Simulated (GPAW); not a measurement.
Records of electronic-structure calculations.

Work function of Si/Rh(100) at several levels. The cell holds 5 atoms: 4 Rh and 1 Si. Its edges and angles: a = 2.687 Å, b = 2.687 Å, c = 24.357 Å, α = 90.0°, β = 90.0°, γ = 90.0°. Vacuum lies along c. The calculation used GPAW, PAW setups; slab in vacuum (and 2 further levels or steps) in GPAW 26.7.0, with mode pw, cutoff 400 eV, PBE, k mesh (12, 12), fermi-dirac smearing, smearing width 0.1 eV, nbands 200, dipole on, probe 5.8 Å in one of its runs. The work function, upper and lower face is 4.756 and 5.043 eV and the dipole along the normal is 0.0114 e Å. It took 10 runs, 2 h in all on 1 thread of Arm Neoverse V2, shared host (the runs of this entry). With plane waves and PBE the work function is 4.76 eV on the upper face and 5.04 eV on the lower. The two faces differ by 0.29 eV, the step that the slab's dipole makes (e p/(ε0 A) gives 0.29 eV), so the dipole layer is needed. The in-plane lattice was kept as typed, which isn't the functional's own and leaves some strain; spin-orbit coupling and temperature are left out.

[Hosts, paths, dates, database ids (printed as entryN), source tags and the programs' standing remarks are cut or masked in the printed files.]
